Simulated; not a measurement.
## BaAlPb (built on the sites of a database entry of BaAlGe): a soft mode frozen in

Which phase does BaAlPb (built on the sites of a database entry of BaAlGe) fall into along its unstable mode, and how much energy does it gain?

Program: an electronic-structure code. Level of theory: DFT PBEsol, scalar-relativistic, plane waves, PAW. Results are calculated unless marked as measured.

The structure was built from a prototype and need not be the compound's stable phase.

## (1) Starting point

The structure is hexagonal, space group P-6m2 (No. 187). Conventional cell: a = 4.722 Å, b = 4.722 Å, c = 5.046 Å, α = 90.00°, β = 90.00°, γ = 120.00°. Ba has 6 Pb at 3.71 Å and 6 Al at 3.71 Å nearest. Al has 3 Pb at 2.73 Å and 6 Ba at 3.71 Å nearest. Nearest to Pb lie 3 Al at 2.73 Å and 6 Ba at 3.71 Å. Farther neighbours are not listed.

## (2) Response at finite wavevector

The cell comes from relaxations at this level that are not shown. Stability and thermal properties need the whole zone. Linear response on a 2×2×2 q mesh gives force constants as far as a supercell of that size would.

The input, input.yaml:

```yaml
crystal:
  lattice:
    - [4.7220077794, -3.0509e-06, 0.0]
    - [-2.3610012475, 4.0893802192, 0.0]
    - [0.0, 0.0, 5.0455707787]
  atoms:
    - { symbol: Ba, position: [0.0, 0.0, 0.0] }
    - { symbol: Al, position: [0.6666666667, 0.3333333333, 0.5] }
    - { symbol: Pb, position: [0.3333333333, 0.6666666667, 0.5] }
kpoints:
  mp_grid: { grid: [10, 10, 8] }
hamiltonian:
  xc: pbesol
scf:
  occupations: { method: methfessel_paxton, width: 0.15 }
output:
  eigenvalues: true
phonons:
  method: dfpt
  qmesh: [2, 2, 2]
  temperatures: { t_max: 1000, t_step: 50 }
  qpath:
    path:
      - [[0.0, 0.0, 0.0], [0.5, 0.0, 0.0], [0.33333333, 0.33333333, 0.0], [0.0, 0.0, 0.0], [0.0, 0.0, 0.5], [0.5, 0.0, 0.5], [0.33333333, 0.33333333, 0.5], [0.0, 0.0, 0.5]]
      - [[0.5, 0.0, 0.5], [0.5, 0.0, 0.0]]
      - [[0.33333333, 0.33333333, 0.5], [0.33333333, 0.33333333, 0.0]]
    npoints: 10
```

Started as:

```bash
$ dft run input.yaml --threads 8 --pin off --max-ram 14336MiB --backend cpu --events-out ev --progress --plain --runs-dir out
```

Numbers of over 12 decimals in the logs are rounded to 6 here.

The log of the run:

```text
Engine: dft, x86_64-unknown-linux-gnu
Pseudopotentials: kind: paw
Pseudopotential: Ba, paw, valence charge 10, recommended cutoff 420 eV (normal), Ba.paw
Pseudopotential: Al, paw, valence charge 3, recommended cutoff 420 eV (normal), Al.paw
Pseudopotential: Pb, paw, valence charge 14, recommended cutoff 420 eV (normal), Pb.paw
Functional definition: PBEsol
  exchange = pbesol_x
  correlation = pbesol_c
Crystal: 3 atoms, lattice volume = 97.430 Å³
Basis set: ecut = 420 eV, 1907 PW (Γ), exchange–correlation on 64×64×72 points (8 copies of the dense FFT grid, shifted against one another)
Bands: 18, of which v1, the nominal top of the filled ones, is band 14 counted from 1 (13 counted from 0)
Symmetry: 12 space group operations
k-points: 70 of 800 (time reversal used)
Non-local potential: Ba, projectors of the file, l = 0: 3, l = 1: 2, l = 2: 2, l = 3: 2
Non-local potential: Al, projectors of the file, l = 0: 2, l = 1: 2, l = 2: 1
Non-local potential: Pb, projectors of the file, l = 0: 2, l = 1: 2, l = 2: 2, l = 3: 2
PAW form: soft (Blöchl's): semilocal exchange-correlation on the pseudo side does not see the compensation charge
PAW frozen core: Ba, regenerated for the run's functional, and the local potential with it (the file was generated under x = pbe(κ = 0.804, μ = 0.219515), c = pbe(β = 0.066725))
PAW frozen core: Al, regenerated for the run's functional, and the local potential with it (the file was generated under x = pbe(κ = 0.804, μ = 0.219515), c = pbe(β = 0.066725))
PAW frozen core: Pb, regenerated for the run's functional, and the local potential with it (the file was generated under x = pbe(κ = 0.804, μ = 0.219515), c = pbe(β = 0.066725))
PAW one-centre angular grid: Ba, 194 points (default); XC on 64 Gauss nodes
PAW one-centre angular grid: Al, 110 points (default); XC on 64 Gauss nodes
PAW one-centre angular grid: Pb, 590 points (default); XC on 64 Gauss nodes
Initial density: superposition of atomic densities (neutral atoms: chi_scale 0, normalization atom), corrected by the library's trained network
Initial wavefunctions: pseudopotential atomic-orbital guess
Functional: x = pbesol(κ = 0.804, μ = 0.123457), c = pbesol(β = 0.046)
SCF iter   1: F=—  HF=-18143.117084 eV  |F-HF|=—  |Δ(HF+E_count)|=         —  Δρ=2.96e-3  dr2=2.91e-2  ethr=1.77e-3  ⟨swp⟩=7.5  Hψ=7677  notcnv=0
preconditioner: auto → Kerker (q_TF=auto, 2.203 Å⁻¹)  [metal: Δε(μ)=0.013 eV  Ē_g=13.550 eV  σ=0.150 eV  W_gap=0.07  n_scr=20 (ndim 8)  ℏωp=18.8 eV  f_vac=0.000  D(μ)=1.62/eV (n_scr^D=8)]
SCF iter   2: F=—  HF=-18143.110624 eV  |F-HF|=—  |Δ(HF+E_count)|=   6.46e-3  S|Δr|=    0.00e0  Δρ=2.14e-3  dr2=1.63e-2  ethr=1.08e-4  ⟨swp⟩=1.0  Hψ=1822  notcnv=0
SCF iter   3: F=—  HF=-18143.106163 eV  |F-HF|=—  |Δ(HF+E_count)|=   4.46e-3  S|Δr|=    0.00e0  Δρ=7.71e-4  dr2=8.61e-4  ethr=6.04e-5  ⟨swp⟩=2.2  Hψ=1696  notcnv=0
SCF iter   4: F=—  HF=-18143.105938 eV  |F-HF|=—  |Δ(HF+E_count)|=   2.26e-4  S|Δr|=    0.00e0  Δρ=2.08e-4  dr2=1.18e-4  ethr=3.19e-6  ⟨swp⟩=2.3  Hψ=1983  notcnv=0
SCF iter   5: F=—  HF=-18143.105922 eV  |F-HF|=—  |Δ(HF+E_count)|=   1.58e-5  S|Δr|=    0.00e0  Δρ=8.18e-5  dr2=1.35e-5  ethr=4.38e-7  ⟨swp⟩=2.0  Hψ=1501  notcnv=0
SCF iter   6: F=—  HF=-18143.105924 eV  |F-HF|=—  |Δ(HF+E_count)|=   2.60e-6  S|Δr|=    0.00e0  Δρ=1.40e-5  dr2=4.86e-7  ethr=5.02e-8  ⟨swp⟩=2.8  Hψ=2215  notcnv=0
SCF iter   7: F=—  HF=-18143.105923 eV  |F-HF|=—  |Δ(HF+E_count)|=   1.01e-6  S|Δr|=    0.00e0  Δρ=9.64e-6  dr2=1.12e-7  ethr=1.80e-9  ⟨swp⟩=2.0  Hψ=2051  notcnv=0
SCF iter   8: F=—  HF=-18143.105923 eV  |F-HF|=—  |Δ(HF+E_count)|=   2.62e-8  S|Δr|=    0.00e0  Δρ=2.13e-6  dr2=8.77e-9  ethr=4.14e-10  ⟨swp⟩=2.4  Hψ=2050  notcnv=0
SCF iter   9: F=—  HF=-18143.105923 eV  |F-HF|=—  |Δ(HF+E_count)|=   2.18e-9  S|Δr|=    0.00e0  Δρ=4.16e-7  dr2=2.77e-10  ethr=3.25e-11  ⟨swp⟩=2.1  Hψ=2132  notcnv=0
SCF iter  10: F=-18143.105923 eV  HF=-18143.105923 eV  |F-HF|=7.28e-12  |Δ(HF+E_count)|=  3.27e-11  S|Δr|=    0.00e0  Δρ=9.42e-8  dr2=9.52e-12  ethr=1.00e-12  ⟨swp⟩=5.3  Hψ=7452  notcnv=0
SCF 1 converged in 10 iterations: F = -18143.105923 eV  dr2 = 9.52e-12
  greatest PAW one-centre occupation: 0.976 electrons in one spin orbital (limit 2), on the Pb atom at site 2 (counted from 0), in its partial waves of l = 2
phonons: the bands overlap, so this run is a metal and interpolates without the dipole-dipole term. If the crystal is really an insulator or semiconductor, its LO-TO splitting is missing
NSCF: frozen V_eff on 70 k-points
NSCF: frozen V_eff on 260 k-points
DFPT response loops at q = (0, 0, 0) (fractional): preconditioner auto → Kerker (q_TF=auto, 2.203 Å⁻¹) (partly filled bands, converged f_vac=0.000); β = 1.00, the filter's whole step (`scf.mixing.beta` (0.50) is not read by the response loops under this deck's `scf.mixing.preconditioner`; to damp them name `kerker` or `kerker_dos`, under which they read `scf.mixing.beta`, and type it under 1.00, their step now; both keys bind the ground state too); Broyden in place of MSR1
NSCF: frozen V_eff on 520 k-points
DFPT response loops at q = (0, 0, -0.5) (fractional): mixed as the last ones told, above
NSCF: frozen V_eff on 520 k-points
DFPT response loops at q = (0, -0.5, 0) (fractional): mixed as the last ones told, above
NSCF: frozen V_eff on 520 k-points
DFPT response loops at q = (0, -0.5, -0.5) (fractional): mixed as the last ones told, above
SCF converged after 10 iterations
Stability not checked: this state was not tested for a lower state beside it, because cold or Methfessel-Paxton smearing, or corrected tetrahedra, fill the levels in a way that the test cannot read (fill_not_monotonic; see scf.lower_state_search)
Free energy (F): -18143.105923 eV
Harris-Foulkes:  -18143.105923 eV  (|F-HF|=7.28e-12)
Internal energy: -18143.105809 eV  (E = F + TS)
E sigma→0 (E₀):  -18143.105895 eV
Entropy (-TS):   -0.000114 eV (-0.038 meV/atom)
Fermi energy:    8.304434 eV
--- Per-component energies (eV) ---
  E_band       = -113.675651
  E_kinetic    = 482.778743
  E_local      = -1629.155219  (includes V_loc(G=0)·N_el)
  E_nonlocal   = 420.418221
  E_hartree    = 645.755193
  E_xc         = -423.754936
  E_vxc        = -295.930316  (∫ρ·V_xc dr)
  E_paw        = -15855.062301  (= ΣΔE_a)
  E_vpaw       = -383.297423  (= ΣTr[D̂ρ^β])
  E_aug_tail   = 0.000044  (compensation charges beyond the density's cutoff)
  E_ewald      = -1784.318243
  E_core_change = 0.232689  (= ΣΔE_core)
  E_smearing   = -0.000114  (= −TS)
  E_closure    = 0.000000  (closes the sum)
  Σ components = -18143.105923   (vs F -18143.105923, Δ=0.00e0)
--- Band table (eV; the first three rows and the last of 70) ---
  k-point 0: bands = [... 10 lower, 7.0941, 7.1669, 7.1669, 7.3260, 8.4819, 10.8623, 10.8623, 11.6204]
  k-point 1: bands = [... 10 lower, 6.5872, 7.2181, 7.2181, 7.3508, 8.9682, 10.3651, 10.3651, 11.7748]
  k-point 2: bands = [... 10 lower, 5.7918, 7.3534, 7.3534, 7.4684, 9.7702, 9.8164, 9.8164, 11.1485]
  k-point 69: bands = [... 10 lower, 2.7921, 5.6363, 7.1808, 7.7992, 10.6548, 11.2612, 11.9521, 12.4151]
--- Phonons (Γ-DFPT): 6 representative perturbations + reference (Σ response iterations 18) ---
  ASR residual: 5.549e-5 → 0.000e0 eV/Å²; symmetrization residual: 4.665e-6 eV/Å²
  ASR residual per site (eV/Å²): 1.78e-5 1.09e-5 5.55e-5
  Γ frequencies (cm⁻¹): -71.11 0.00 0.00 0.00 84.96 84.96 99.92 277.00 277.00
--- Phonons (arbitrary-q DFPT): 4 irreducible q on the 2×2×2 mesh ---
  q = [0.0000, 0.0000, 0.0000] (star 1, of the zone-centre solve; hermiticity 1.26e-6, symmetrization 1.42e-7): -71.11 -0.00 0.00 0.00 84.96 84.96 99.92 277.00 277.00
  q = [0.0000, 0.0000, -0.5000] (star 1, 6 solved perturbations in 990 linear systems a pass and spin channel, the states on 260 of 800 k-point pairs; hermiticity 1.47e-6, symmetrization 4.39e-7): -88.38 51.19 51.19 62.33 73.31 73.31 89.26 275.99 275.99
  q = [0.0000, -0.5000, 0.0000] (star 3, 9 solved perturbations in 2025 linear systems a pass and spin channel, the states on 260 of 800 k-point pairs; hermiticity 4.90e-6, symmetrization 2.30e-6): -60.03 47.29 49.79 70.96 74.72 86.20 98.14 269.02 269.41
  q = [0.0000, -0.5000, -0.5000] (star 3, 9 solved perturbations in 2025 linear systems a pass and spin channel, the states on 260 of 800 k-point pairs; hermiticity 5.29e-6, symmetrization 1.58e-6): -93.69 28.24 53.46 70.74 75.58 81.14 100.98 264.86 269.71
  sum rule: each row above includes the acoustic sum rule's correction from the zone centre's row sums; it moved no ω² by more than (0.33 cm⁻¹)²
  mesh force constants: q→R imaginary residual 1.60e-17; ASR residual 5.549e-5 → 0.000e0 eV/Å²; symmetrization residual 7.105e-15 eV/Å²
  interpolated dispersion: 93 rows × 9 modes
  density of states and harmonic sums: on the 16×16×12 q-mesh, interpolated from the force constants of a 2×2×2 supercell (no non-analytic term)
  largest difference from the sums on the solved wave vectors: F 1.04e-1 eV, S 1.36e-4 and C_V 3.23e-5 eV/K
  zero-point energy: 0.058710 eV/cell   skipped modes (ω ≤ 0): 213, of them read as no rigid motion or as one in doubt: 210 (1.000e0 modes/cell left out, lowest -94.24 cm⁻¹)   left out of the sums: 1.11e-1 of the cell's modes: C_V's classical limit lies that fraction below 3 k_B per atom; for a crystal, a wire or a layer, F and S can be off by more, and a phonons.interpolated_qmesh denser along its periods is the remedy for the sampling
```

Run time: 67 s. Hardware: 8 threads of Intel Xeon 6975P-C (Granite Rapids), shared host; peak memory 1.6 GiB.

The column dr2 measures how far the density is from self-consistency, as an energy; F and HF (Harris–Foulkes) agree once it is small.

Numbers from this step:

* volume per atom: 32.48 Å³
* gap on the k-mesh: 0 eV
* sum-rule residual before enforcement: 5.55e-5 eV/Å²
* lowest frequency on the path: -94.28 cm⁻¹
* point group: -6m2
* highest frequency on the path or at a solved wavevector: 277 cm⁻¹
* highest optical mode at the zone centre (no LO-TO term): 277 cm⁻¹
* lowest optical zone-centre mode: -71.11 cm⁻¹
* lowest mode on the q mesh (acoustic modes at Γ apart): -93.69 cm⁻¹

Frequencies (cm⁻¹) solved at each irreducible wavevector; negative means imaginary. Frequencies by wavevector, by row:

```csv
q in reciprocal lattice units,star,mode 1,mode 2,mode 3,mode 4,mode 5,mode 6,mode 7,mode 8,mode 9
0 0 0,1,-71.1,0,0,0,85,85,99.9,277,277
0 0 -0.5,1,-88.4,51.2,51.2,62.3,73.3,73.3,89.3,276,276
0 -0.5 0,3,-60,47.3,49.8,71,74.7,86.2,98.1,269,269.4
0 -0.5 -0.5,3,-93.7,28.2,53.5,70.7,75.6,81.1,101,264.9,269.7
```

Interpolated from a 2×2×2 q mesh. Phonon branches along the path, in cm⁻¹:

| point | branch 1 | branch 2 | branch 3 | branch 4 | branch 5 | branch 6 | branch 7 | branch 8 | branch 9 |
| --- | --- | --- | --- | --- | --- | --- | --- | --- | --- |
| Γ | -71 | 0 | 0 | 0 | 85 | 85 | 100 | 277 | 277 |
| halfway | -67 | 32 | 34 | 62 | 80 | 83 | 95 | 273 | 274 |
| M | -60 | 47 | 50 | 71 | 75 | 86 | 98 | 269 | 269 |
| halfway | -54 | 42 | 56 | 71 | 74 | 86 | 99 | 265 | 272 |
| K | -46 | 34 | 63 | 70 | 73 | 85 | 101 | 263 | 272 |
| halfway | -65 | 34 | 40 | 67 | 79 | 84 | 93 | 271 | 274 |
| Γ | -71 | 0 | 0 | 0 | 85 | 85 | 100 | 277 | 277 |
| halfway | -80 | 33 | 33 | 41 | 81 | 81 | 96 | 276 | 276 |
| A | -88 | 51 | 51 | 62 | 73 | 73 | 89 | 276 | 276 |
| halfway | -91 | 46 | 52 | 64 | 72 | 78 | 96 | 270 | 273 |
| L | -94 | 28 | 54 | 71 | 76 | 81 | 101 | 265 | 270 |
| halfway | -94 | 26 | 58 | 72 | 78 | 80 | 99 | 262 | 271 |
| H | -94 | 22 | 61 | 75 | 77 | 83 | 96 | 260 | 272 |
| halfway | -92 | 42 | 54 | 66 | 72 | 79 | 97 | 268 | 273 |
| A | -88 | 51 | 51 | 62 | 73 | 73 | 89 | 276 | 276 |
| jump to L | -94 | 28 | 54 | 71 | 76 | 81 | 101 | 265 | 270 |
| halfway | -78 | 36 | 52 | 73 | 76 | 81 | 100 | 267 | 270 |
| M | -60 | 47 | 50 | 71 | 75 | 86 | 98 | 269 | 269 |
| jump to H | -94 | 22 | 61 | 75 | 77 | 83 | 96 | 260 | 272 |
| halfway | -74 | 28 | 62 | 73 | 75 | 84 | 98 | 262 | 272 |
| K | -46 | 34 | 63 | 70 | 73 | 85 | 101 | 263 | 272 |

The phonon branches as a text plot (rows in cm⁻¹):

```
    269 |********************************************************
    254 |                                   ***             **
    238 |
    223 |
    207 |
    192 |
    176 |
    161 |
    145 |
    130 |
    115 |
     99 |************** *********   ***************   ***********
     84 |********************************************************
     68 |   *************        ********************************
     53 |  *  *****  *** *      ************* **************
     37 |   ***   *********   ***     **       ***    ****    ***
     22 | **             *** **         *******             **
      6 |**                ***
     -9 |
    -25 |
    -40 |           *
    -56 |     ****** ***                                  **   **
    -71 |*****          *******                         **    *
    -87 |                      *************************    **
         Γ      M   K       Γ     A      L   H      A|L   M|H   K
```

Symmetry leaves 4 wavevectors to solve. The lowest mode among them, the acoustic zeros apart, lies at q = (0, -0.5, -0.5) and is imaginary, 93.7i cm⁻¹, so the energy falls along it.

## (3) The mode frozen in, largest atomic shift 0 Å

The mode followed lies at q = (0, 0, -0.5) with frequency 88.4i cm⁻¹, one of the unstable modes though not the softest. At small amplitude the distorted cell has space group no. 187 by a symmetry search on the positions. The undistorted cell that holds it gives the zero of energy on the same k mesh.

System of this step: BaAlPb (built on the sites of a database entry of BaAlGe). Symmetry: P-6m2, No. 187, hexagonal system. Conventional cell: a = 4.722 Å, b = 4.722 Å, c = 5.046 Å, α = 90.00°, β = 90.00°, γ = 120.00°. Ba has 6 Al at 3.71 Å and 6 Pb at 3.71 Å nearest. Al has 3 Pb at 2.73 Å and 6 Ba at 3.71 Å nearest. Pb has 3 Al at 2.73 Å and 6 Ba at 3.71 Å nearest. Farther neighbours are not listed.

The input, input.yaml:

```yaml
crystal:
  lattice:
    - [-2.3610065318, -4.0893771683, 0.0]
    - [-4.7220077794, 3.0509e-06, 0.0]
    - [0.0, 0.0, -10.0911415574]
  atoms:
    - { symbol: Ba, position: [0.0, 0.0, 0.5] }
    - { symbol: Ba, position: [0.0, 0.0, 0.0] }
    - { symbol: Al, position: [0.6666666667, 0.6666666667, 0.25] }
    - { symbol: Al, position: [0.6666666667, 0.6666666667, 0.75] }
    - { symbol: Pb, position: [0.3333333333, 0.3333333333, 0.25] }
    - { symbol: Pb, position: [0.3333333333, 0.3333333333, 0.75] }
kpoints:
  mp_grid: { grid: [9, 9, 4] }
hamiltonian:
  xc: pbesol
scf:
  occupations: { method: methfessel_paxton, width: 0.15 }
output:
  forces: true
  stress: true
  eigenvalues: true
```

The log of the run:

```text
[...]
Crystal: 6 atoms, lattice volume = 194.861 Å³
Basis set: ecut = 420 eV, 3759 PW (Γ), exchange–correlation on 64×64×144 points (8 copies of the dense FFT grid, shifted against one another)
Bands: 33, of which v1, the nominal top of the filled ones, is band 27 counted from 1 (26 counted from 0)
Symmetry: 24 space group operations
[...]
k-point 0: bands = [... 23 lower, 7.1666, 7.3258, 7.5836, 7.5836, 7.6695, 8.4818, 9.3893, 9.3893, ... 2 higher]
  k-point 1: bands = [... 23 lower, 7.2178, 7.3507, 7.5101, 7.5101, 7.6058, 8.9682, 9.4890, 9.4890, ... 2 higher]
  k-point 2: bands = [... 23 lower, 7.3532, 7.3532, 7.3532, 7.4683, 7.4683, 9.7703, 9.7703, 9.8165, ... 2 higher]
  k-point 35: bands = [... 23 lower, 5.1034, 7.3626, 7.3626, 7.9772, 7.9772, 11.4044, 11.4044, 11.4099, ... 2 higher]
[key lines of the parts left out:]
SCF converged after 7 iterations
Free energy (F): -36286.217533 eV
Fermi energy:    8.336682 eV
P = ⅓ Tr σ = 0.0037 GPa (0.037 kbar)
```

Elapsed: 1.6 s, on 8 threads; peak memory 0.73 GiB; 11 s of CPU time.

This step gave:

- pressure: 0.003700 GPa
- energy from the undistorted cell: 0 meV/atom

The run ends at a pressure of 0.00 GPa.

## (4) The mode frozen in, largest atomic shift 0.6 Å

The atoms are moved along the unstable eigenvector, the largest shift by 0.6 Å, with the cell fixed.

input.yaml, the sections that differ from step 3:

```yaml
crystal:
  lattice:
    - [-2.3610065318, -4.0893771683, 0.0]
    - [-4.7220077794, 3.0509e-06, 0.0]
    - [0.0, 0.0, -10.0911415574]
  atoms:
    - { symbol: Ba, position: [0.0, 0.0, 0.5] }
    - { symbol: Ba, position: [0.0, 0.0, 0.0] }
    - { symbol: Al, position: [0.6666666667, 0.6666666667, 0.3094580897] }
    - { symbol: Al, position: [0.6666666667, 0.6666666667, 0.6905419103] }
    - { symbol: Pb, position: [0.3333333333, 0.3333333333, 0.2376491371] }
    - { symbol: Pb, position: [0.3333333333, 0.3333333333, 0.7623508629] }
# kpoints, hamiltonian, scf, output: as in step 3
```

The log of the run:

```text
[...]
Crystal: 6 atoms, lattice volume = 194.861 Å³
Basis set: ecut = 420 eV, 3759 PW (Γ), exchange–correlation on 64×64×144 points (8 copies of the dense FFT grid, shifted against one another)
Bands: 33, of which v1, the nominal top of the filled ones, is band 27 counted from 1 (26 counted from 0)
Symmetry: 12 space group operations
[...]
k-point 0: bands = [... 23 lower, 7.3396, 7.3396, 7.9504, 7.9504, 8.2708, 8.6449, 9.3491, 9.3491, ... 2 higher]
  k-point 1: bands = [... 23 lower, 7.3936, 7.6179, 7.8487, 7.8487, 8.2862, 8.8398, 9.4266, 9.4266, ... 2 higher]
  k-point 2: bands = [... 23 lower, 7.4817, 7.7168, 7.7168, 7.7884, 8.2057, 9.4214, 9.5871, 9.5871, ... 2 higher]
  k-point 35: bands = [... 23 lower, 5.5577, 6.9938, 7.2487, 7.4117, 8.3473, 10.9509, 10.9514, 11.1219, ... 2 higher]
[key lines of the parts left out:]
SCF converged after 7 iterations
Free energy (F): -36286.425616 eV
Fermi energy:    8.316975 eV
P = ⅓ Tr σ = -0.1742 GPa (-1.742 kbar)
```

Wall time 1.6 s (8 threads); peak memory 0.74 GiB; 11 s of CPU time.

This step gave:

- pressure: -0.1742 GPa
- energy from the undistorted cell: -34.48 meV/atom

The energy, extrapolated to zero smearing, is -34.48 meV/atom against the undistorted cell.

The run ends at a pressure of -0.17 GPa, with forces up to 0.22 eV/Å.

## (5) Energy along the mode, all amplitudes (two of the runs are shown above)

An imaginary frequency means negative curvature, so the energy should fall and then rise again as anharmonic terms take over.

This step gave:

| Property | Result |
| --- | --- |
| depth at the lowest point sampled | 34.48 meV/atom |
| largest atomic shift at that point | 0.6 Å |

Table of energy from the parent by largest atomic shift:

```
largest atomic shift (Å)  energy from the parent (meV/atom)
                   0.000                                  0
                   0.040                             -0.197
                   0.080                               -0.8
                   0.140                              -2.54
                   0.220                              -6.60
                   0.320                              -14.3
                   0.450                              -25.6
                   0.600                              -34.5
```

Displacement at unit largest shift by atom:

```csv
atom,x (Å),y (Å),z (Å),size
Ba1,0.00,0.00,0.00,0.00
Ba2,0.00,0.00,0.00,0.00
Al3,0.00,0.00,-1.00,1.00
Al4,0.00,0.00,1.00,1.00
Pb5,0.00,0.00,0.21,0.21
Pb6,0.00,0.00,-0.21,0.21
```

The lowest of the steps tried is the last one, at 0.6 Å, 34.5 meV/atom below the parent; the bottom of the well need not coincide with a step.

(Part 1 of 2 ends here.)

[Logs are printed without paths, hosts, clocks, repeated set-up lines and the standing remarks that a program may print on its own settings, such as how far it seeks lower states.]

[Hosts, paths, dates, database ids (printed as entryN), source tags and the programs' standing remarks are cut or masked in the printed files.]
